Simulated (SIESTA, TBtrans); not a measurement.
## Green-function transport: 3 atomic layers of Ge(001) between NiSi2(001) leads (relaxed at zero bias, lead layers held)

Aim: how much does the transmission of 3 atomic layers of Ge(001) between NiSi2(001) leads (relaxed at zero bias, lead layers held) hang on the level of theory, and what does each level cost? The current runs along the third cell vector; the first and last atoms are layers of the leads.

Calculated with SIESTA 5.4.2 and TBtrans 5.4.2; PBE, numerical atomic orbitals (DZP), PseudoDojo norm-conserving files converted to PSML; other levels are named step by step, in the first sound run; inputs show where later runs differ.

**1. Starting point**

The cell holds 41 atoms: 12 Ni, 26 Si and 3 Ge. Cell: a = 3.847 Å, b = 3.847 Å, c = 38.584 Å, α = 90.0°, β = 90.0°, γ = 90.0°. Regions: left electrode layer, 12 atoms (4 Ni and 8 Si); scattering region, 17 atoms (4 Ni, 10 Si and 3 Ge); right electrode layer, 12 atoms (4 Ni and 8 Si). The structure's axis is c.

**2. Relaxation with the leads held**

Contact distances set the coupling to the leads, so they are relaxed before any transport step; the lead layers are held so that they stay copies of the electrode cell.

Contents of RELAX.fdf:

```
SystemLabel RELAX
NumberOfAtoms 41
NumberOfSpecies 3
%block ChemicalSpeciesLabel
  1 28 Ni
  2 14 Si
  3 32 Ge
%endblock ChemicalSpeciesLabel
LatticeConstant 1.0 Ang
%block LatticeVectors
  3.846661 0.000000 0.000000
  0.000000 3.846661 0.000000
  0.000000 0.000000 38.584000
%endblock LatticeVectors
AtomicCoordinatesFormat Ang
%block AtomicCoordinatesAndAtomicSpecies
  0.000000 0.000000 0.680000 1
  1.923330 0.000000 2.040000 2
  0.000000 1.923330 2.040000 2
  1.923330 1.923330 3.400000 1
  1.923330 0.000000 4.760000 2
  0.000000 1.923330 4.760000 2
  0.000000 0.000000 6.120000 1
  1.923330 0.000000 7.480000 2
  0.000000 1.923330 7.480000 2
  1.923330 1.923330 8.840000 1
  1.923330 0.000000 10.200000 2
  0.000000 1.923330 10.200000 2
  0.000000 0.000000 11.560000 1
  1.923330 0.000000 12.920000 2
  0.000000 1.923330 12.920000 2
  1.923330 1.923330 14.280000 1
  1.923330 0.000000 15.640000 2
  0.000000 1.923330 15.640000 2
  0.000000 0.000000 17.100000 3
  1.923330 0.000000 18.612000 3
  1.923330 1.923330 20.124000 3
  1.923330 0.000000 21.584000 2
  0.000000 1.923330 21.584000 2
  0.000000 0.000000 22.944000 1
  1.923330 0.000000 24.304000 2
  0.000000 1.923330 24.304000 2
  1.923330 1.923330 25.664000 1
  1.923330 0.000000 27.024000 2
  0.000000 1.923330 27.024000 2
  0.000000 0.000000 28.384000 1
  1.923330 0.000000 29.744000 2
  0.000000 1.923330 29.744000 2
  1.923330 1.923330 31.104000 1
  1.923330 0.000000 32.464000 2
  0.000000 1.923330 32.464000 2
  0.000000 0.000000 33.824000 1
  1.923330 0.000000 35.184000 2
  0.000000 1.923330 35.184000 2
  1.923330 1.923330 36.544000 1
  1.923330 0.000000 37.904000 2
  0.000000 1.923330 37.904000 2
%endblock AtomicCoordinatesAndAtomicSpecies
XC.Functional GGA
XC.Authors PBE
PAO.BasisSize DZP
PAO.EnergyShift 0.01 Ry
PAO.SplitNorm 0.15
Mesh.Cutoff 200 Ry
ElectronicTemperature 1200 K
Spin non-polarized
MaxSCFIterations 100
SCF.MustConverge false
SCF.DM.Tolerance 0.001
SCF.H.Tolerance 0.01 eV
SCF.Mixer.Method Pulay
SCF.Mixer.Weight 0.1
SCF.Mixer.History 8
WriteMullikenPop 1
%block kgrid.MonkhorstPack
  4 0 0 0.0
  0 4 0 0.0
  0 0 1 0.0
%endblock kgrid.MonkhorstPack
Diag.ParallelOverK true
MD.TypeOfRun Broyden
MD.Steps 14
MD.MaxForceTol 0.1 eV/Ang
MD.MaxDispl 0.15 Ang
Geometry.Must.Converge false
WriteForces true
WriteMDXmol true
%block Geometry.Constraints
  atom [1 -- 12]
  atom [30 -- 41]
%endblock Geometry.Constraints
```

Launch:

```console
$ OMP_NUM_THREADS=1 mpirun -n 4 siesta RELAX.fdf > relax.out
```

The log of the run:

```text
[set-up: chosen lines alone; mixer, timer, moment and ruler lines and repeats of a warning are left out throughout]
                           *  WELCOME TO SIESTA  *
reinit: Reading from file RELAX.fdf
reinit: System Label: RELAX
Semicore shell(s) with  8 electrons included in the valence for Ni
Semicore shell(s) with 10 electrons included in the valence for Ge
%block PAO.Basis                 # Define Basis set
# WARNING: This information might be incomplete!
Ni                    5                    # Species label, number of l-shells
 n=3   0   1                         # n, l, Nzeta
   2.208
   1.000
 n=4   0   2                         # n, l, Nzeta
   6.167      4.453
   1.000      1.000
 n=3   1   1                         # n, l, Nzeta
   2.442
   1.000
 n=4   1   1                         # n, l, Nzeta
   6.167
   1.000
 n=3   2   2                         # n, l, Nzeta
   3.774      2.322
   1.000      1.000
Si                    2                    # Species label, number of l-shells
 n=3   0   2                         # n, l, Nzeta
   5.392      3.847
   1.000      1.000
 n=3   1   2 P   1                   # n, l, Nzeta, Polarization, NzetaPol
   6.844      4.952
   1.000      1.000
Ge                    4                    # Species label, number of l-shells
 n=4   0   2                         # n, l, Nzeta
   5.264      3.748
   1.000      1.000
 n=4   1   2                         # n, l, Nzeta
   6.996      5.083
   1.000      1.000
 n=3   2   1                         # n, l, Nzeta
   2.782
   1.000
 n=4   2   1                         # n, l, Nzeta
   6.996
   1.000
%endblock PAO.Basis
siesta: System type = bulk
initatomlists: Number of atoms, orbitals, and projectors:     41   620   738
redata: Spin configuration                          = none
redata: Mesh Cutoff                                 =   200.0000 Ry
redata: Max. number of SCF Iter                     =      100
Total number of electrons:   362.000000
siesta: k-grid: Number of k-points = 11
  [ 1 -- 12 ]
  [ 30 -- 41 ]
                        Begin Broyden opt. move =      0
Attempting to read DM from file... Failed...
InitMesh: MESH = 36 x 36 x 360 = 466560
InitMesh: Mesh cutoff (required, used) =   200.000   240.598 Ry
[...]
iscf     Eharris(eV)        E_KS(eV)     FreeEng(eV)     dDmax    Ef(eV) dHmax(eV)
   scf:    1   -63615.633558   -64630.559806   -64630.948017  1.601414 -2.379207 66.373028
   scf:    2   -42230.591302   -57716.712355   -57717.352770  0.922631 -3.763582627.886885
   scf:    3   -64527.033647   -64956.548408   -64957.004180  0.720799 -3.586648 47.605455
   scf:    4   -64968.267349   -65041.015149   -65041.400041  0.205356 -3.515314 21.488121
   scf:    5   -65049.386995   -65058.195996   -65058.599560  0.078573 -3.578396  8.589888
   scf:    6   -65061.575997   -65061.136143   -65061.518785  0.029472 -3.625458  4.706298
   scf:    7   -65060.497684   -65061.124184   -65061.506440  0.014031 -3.644547  5.142264
   scf:    8   -65061.574038   -65061.554619   -65061.935805  0.006185 -3.647137  2.472155
   scf:    9   -65061.907634   -65061.749614   -65062.131043  0.018500 -3.663144  1.134080
   scf:   10   -65062.029649   -65061.895535   -65062.278085  0.024535 -3.674219  0.607586
   scf:   11   -65061.961654   -65061.933048   -65062.316125  0.010931 -3.678119  0.714015
   scf:   12   -65062.011937   -65061.976852   -65062.360842  0.016689 -3.685453  0.284403
[... 150 or more further cycles, with the geometry moves between them ...]
   scf:    5   -65060.631359   -65062.211014   -65062.622107  0.068400 -3.709474  4.477253
   scf:    6   -65062.477268   -65062.570287   -65062.977830  0.013089 -3.704856  2.909217
   scf:    7   -65062.719587   -65062.654762   -65063.062408  0.003164 -3.703506  2.434184
   scf:    8   -65062.783546   -65062.731725   -65063.139080  0.003196 -3.701018  1.298519
   scf:    9   -65062.766816   -65062.762058   -65063.169428  0.002919 -3.698640  0.101563
   scf:   10   -65062.762374   -65062.762305   -65063.169714  0.000455 -3.698590  0.088207
   scf:   11   -65062.762358   -65062.762346   -65063.169771  0.000463 -3.698642  0.076533
   scf:   12   -65062.762418   -65062.762387   -65063.169819  0.000610 -3.698788  0.060246
   scf:   13   -65062.762404   -65062.762399   -65063.169854  0.000798 -3.698922  0.035897
   scf:   14   -65062.762392   -65062.762401   -65063.169869  0.001021 -3.699086  0.009416
   scf:   15   -65062.762433   -65062.762419   -65063.169870  0.000125 -3.699057  0.021076
   scf:   16   -65062.762407   -65062.762415   -65063.169875  0.000618 -3.699157  0.007873
SCF Convergence by DM+H criterion
max |DM_out - DM_in|         :     0.0006181634
max |H_out - H_in|      (eV) :     0.0078732733
SCF cycle converged after 16 iterations
[...]
siesta: E_KS(eV) =           -65062.7624
[...]
Max    0.063908    constrained
[...]
outcoor: Relaxed atomic coordinates (Ang):
[...]
siesta: Final energy (eV):
siesta:  Band Struct. =  -10461.511389
siesta:       Kinetic =   32417.027018
siesta:       Hartree =   27298.491569
siesta:         Edftu =       0.000000
siesta:       Eso     =       0.000000
siesta:    Ext. field =       0.000000
siesta:         Exch. =   -9309.258552
siesta:         Corr. =    -603.457295
siesta:     Bulk bias =       0.000000
siesta:   Exch.-corr. =   -9912.715848
siesta:  Ion-electron =  -87837.610427
siesta:       Ion-ion =  -27027.954726
siesta:       Ekinion =       0.000000
siesta: D3 dispersion =       0.000000
siesta:         Total =  -65062.762415
siesta:         Fermi =      -3.699157
[...]
WARNING: BASIS_ENTHALPY and BASIS_HARRIS_ENTHALPY files are deprecated. They will be removed in future releases.
[...]
Job completed
Job completed
```

The job ended after 42 min (4 MPI ranks of Intel Xeon Platinum 8259CL at 2.50GHz (Skylake/Cascade Lake), shared host; peak memory 1.6 GiB).

Relaxation path:

```csv
step,energy less that of the first step (eV)
1,0.0000
2,-0.2049
4,-0.5048
5,-0.5559
7,-0.5775
8,-0.6309
10,-0.7247
11,-0.7603
13,-0.7668
14,-0.7687
```

The atoms that moved most (Å):

```csv
atom,dx,dy,dz,length
Si22,0.000,0.000,0.355,0.355
Si17,0.000,0.000,-0.338,0.338
Ni24,0.000,0.000,0.229,0.229
Si23,0.000,0.000,0.215,0.215
Ni16,0.000,0.000,-0.206,0.206
Si18,0.000,0.000,-0.202,0.202
Si25,0.000,0.000,0.197,0.197
Si26,0.000,0.000,0.184,0.184
```

Numbers from this step:

| Property | Result |
| --- | --- |
| free energy | -65063.1699 eV |
| Fermi energy | -3.699 eV |
| orbitals | 620 |
| largest force component on a free atom | 0.06391 eV/Å |
| geometry steps | 15 |

The path lists 10 of the run's 15 geometries, picked evenly, with step numbers rebuilt afterwards that can be off by one. From the first geometry to the last the energy changes by -0.774 eV.

**3. Bulk run of the lead**

This step: PBE, numerical atomic orbitals (DZP), PseudoDojo norm-conserving files converted to PSML; periodic bulk run (SIESTA 5.4.2).

System of this step: principal layer of the lead. The cell holds 12 atoms: 4 Ni and 8 Si. Cell: a = 3.847 Å, b = 3.847 Å, c = 10.880 Å, α = 90.0°, β = 90.0°, γ = 90.0°. The structure's axis is c.

The half-infinite leads enter through self-energies, which come from the Hamiltonian of one bulk principal layer. This run also gives the lead's Fermi level, to which the junction is matched.

Contents of ELEC.fdf:

```
SystemLabel ELEC
NumberOfAtoms 12
NumberOfSpecies 3
%block ChemicalSpeciesLabel
  1 28 Ni
  2 14 Si
  3 32 Ge
%endblock ChemicalSpeciesLabel
LatticeConstant 1.0 Ang
%block LatticeVectors
  3.846661 0.000000 0.000000
  0.000000 3.846661 0.000000
  0.000000 0.000000 10.880000
%endblock LatticeVectors
AtomicCoordinatesFormat Ang
%block AtomicCoordinatesAndAtomicSpecies
  0.000000 0.000000 0.680000 1
  1.923330 0.000000 2.040000 2
  0.000000 1.923330 2.040000 2
  1.923330 1.923330 3.400000 1
  1.923330 0.000000 4.760000 2
  0.000000 1.923330 4.760000 2
  0.000000 0.000000 6.120000 1
  1.923330 0.000000 7.480000 2
  0.000000 1.923330 7.480000 2
  1.923330 1.923330 8.840000 1
  1.923330 0.000000 10.200000 2
  0.000000 1.923330 10.200000 2
%endblock AtomicCoordinatesAndAtomicSpecies
XC.Functional GGA
XC.Authors PBE
PAO.BasisSize DZP
PAO.EnergyShift 0.01 Ry
PAO.SplitNorm 0.15
Mesh.Cutoff 300 Ry
ElectronicTemperature 300 K
Spin non-polarized
MaxSCFIterations 200
SCF.MustConverge true
SCF.DM.Tolerance 0.0001
SCF.H.Tolerance 0.001 eV
SCF.Mixer.Method Pulay
SCF.Mixer.Weight 0.05
SCF.Mixer.History 10
WriteMullikenPop 1
%block kgrid.MonkhorstPack
  8 0 0 0.0
  0 8 0 0.0
  0 0 10 0.0
%endblock kgrid.MonkhorstPack
Diag.ParallelOverK true
TS.HS.Save true
TS.DE.Save true
```

Launch:

```console
$ OMP_NUM_THREADS=1 mpirun -n 4 siesta ELEC.fdf > periodic.lead.out
```

The log of the run:

```text
[set-up: chosen lines alone; mixer, timer, moment and ruler lines and repeats of a warning are left out throughout]
                           *  WELCOME TO SIESTA  *
reinit: Reading from file ELEC.fdf
reinit: System Label: ELEC
Semicore shell(s) with  8 electrons included in the valence for Ni
Semicore shell(s) with 10 electrons included in the valence for Ge
%block PAO.Basis                 # Define Basis set
# WARNING: This information might be incomplete!
Ni                    5                    # Species label, number of l-shells
 n=3   0   1                         # n, l, Nzeta
   2.208
   1.000
 n=4   0   2                         # n, l, Nzeta
   6.167      4.453
   1.000      1.000
 n=3   1   1                         # n, l, Nzeta
   2.442
   1.000
 n=4   1   1                         # n, l, Nzeta
   6.167
   1.000
 n=3   2   2                         # n, l, Nzeta
   3.774      2.322
   1.000      1.000
Si                    2                    # Species label, number of l-shells
 n=3   0   2                         # n, l, Nzeta
   5.392      3.847
   1.000      1.000
 n=3   1   2 P   1                   # n, l, Nzeta, Polarization, NzetaPol
   6.844      4.952
   1.000      1.000
Ge                    4                    # Species label, number of l-shells
 n=4   0   2                         # n, l, Nzeta
   5.264      3.748
   1.000      1.000
 n=4   1   2                         # n, l, Nzeta
   6.996      5.083
   1.000      1.000
 n=3   2   1                         # n, l, Nzeta
   2.782
   1.000
 n=4   2   1                         # n, l, Nzeta
   6.996
   1.000
%endblock PAO.Basis
siesta: System type = bulk
initatomlists: Number of atoms, orbitals, and projectors:     12   180   216
redata: Spin configuration                          = none
redata: Mesh Cutoff                                 =   300.0000 Ry
redata: Max. number of SCF Iter                     =      200
Total number of electrons:   104.000000
siesta: k-grid: Number of k-points = 360
Attempting to read DM from file... Failed...
InitMesh: MESH = 48 x 48 x 120 = 276480
InitMesh: Mesh cutoff (required, used) =   300.000   336.207 Ry
[...]
iscf     Eharris(eV)        E_KS(eV)     FreeEng(eV)     dDmax    Ef(eV) dHmax(eV)
   scf:    1   -18776.787967   -19062.404572   -19062.408568  1.594863 -2.193035 38.087228
   scf:    2   -19206.601953   -19144.824819   -19144.829995  0.200160 -2.546820 21.699972
   scf:    3   -19192.461925   -19181.988329   -19181.996581  0.188252 -3.580093  2.676220
   scf:    4   -19171.288802   -19179.155459   -19179.161690  0.094668 -3.903076  6.006114
   scf:    5   -19183.949341   -19182.151208   -19182.159273  0.053132 -3.775072  2.206729
   scf:    6   -19182.111906   -19182.498151   -19182.507040  0.020708 -3.658124  0.939340
   scf:    7   -19181.458548   -19182.270516   -19182.278720  0.018100 -3.761577  1.890360
   scf:    8   -19182.614906   -19182.573934   -19182.582478  0.012576 -3.691034  0.006246
   scf:    9   -19182.572880   -19182.573544   -19182.582098  0.000415 -3.688796  0.067384
   scf:   10   -19182.573806   -19182.573922   -19182.582462  0.000556 -3.691897  0.014924
mix: Pulay -- inversion failed, > SVD [rank/size] 5 / 9
   scf:   11   -19182.573931   -19182.573937   -19182.582481  0.000114 -3.691268  0.002354
   scf:   12   -19182.573934   -19182.573937   -19182.582480  0.000043 -3.691519  0.004397
   scf:   13   -19182.573937   -19182.573938   -19182.582482  0.000032 -3.691347  0.000282
SCF Convergence by DM+H criterion
max |DM_out - DM_in|         :     0.0000316320
max |H_out - H_in|      (eV) :     0.0002824409
SCF cycle converged after 13 iterations
[...]
siesta: E_KS(eV) =           -19182.5739
[...]
Max    0.000005    constrained
[...]
siesta: Final energy (eV):
siesta:  Band Struct. =   -3128.736286
siesta:       Kinetic =    8946.082734
siesta:       Hartree =    7854.709901
siesta:         Edftu =       0.000000
siesta:       Eso     =       0.000000
siesta:    Ext. field =       0.000000
siesta:         Exch. =   -2513.756428
siesta:         Corr. =    -165.697235
siesta:     Bulk bias =       0.000000
siesta:   Exch.-corr. =   -2679.453663
siesta:  Ion-electron =  -25000.911903
siesta:       Ion-ion =   -8303.001007
siesta:       Ekinion =       0.000000
siesta: D3 dispersion =       0.000000
siesta:         Total =  -19182.573938
siesta:         Fermi =      -3.691347
[...]
WARNING: BASIS_ENTHALPY and BASIS_HARRIS_ENTHALPY files are deprecated. They will be removed in future releases.
[...]
Mulliken Atomic Populations:
Atom #   charge [q] valence [e]  Species
     1     0.340405   17.659595  Ni
     2    -0.170202    4.170202  Si
     3    -0.170202    4.170202  Si
     4     0.340405   17.659595  Ni
     5    -0.170202    4.170202  Si
     6    -0.170202    4.170202  Si
     7     0.340405   17.659595  Ni
     8    -0.170202    4.170202  Si
     9    -0.170202    4.170202  Si
    10     0.340405   17.659595  Ni
    11    -0.170202    4.170202  Si
    12    -0.170202    4.170202  Si
--------------------
 Total    -0.000000
[...]
Job completed
Job completed
```

The job ended after 1.7 min (4 MPI ranks; peak memory 1 GiB).

Numbers from this step:

| Quantity | Value |
| --- | --- |
| free energy | -19182.5825 eV |
| Fermi energy | -3.691 eV |
| orbitals | 180 |
| largest coupling past the next principal layer | 0 eV |

SIESTA lists orbital radii in bohr. The longest on the lead's atoms, 6.84 bohr, is 3.62 Å, so two such orbitals overlap up to 7.24 Å; the nearest atoms of layers two apart are 12.39 Å apart. The projectors of the pseudopotentials let the Hamiltonian reach a little farther than the overlap.

A principal layer may touch only the next one. The stored Hamiltonian has no element past the next layer.

(Continued in part 2 of 3.)

[Logs are printed without paths, hosts, clocks, repeated set-up lines and the standing remarks that a program may print on its own settings, such as how far it seeks lower states.]

[Hosts, paths, dates, database ids (printed as entryN), source tags and the programs' standing remarks are cut or masked in the printed files.]

[The hand estimate by Mott's formula is printed only where it lies within 25 % of the full integral.]
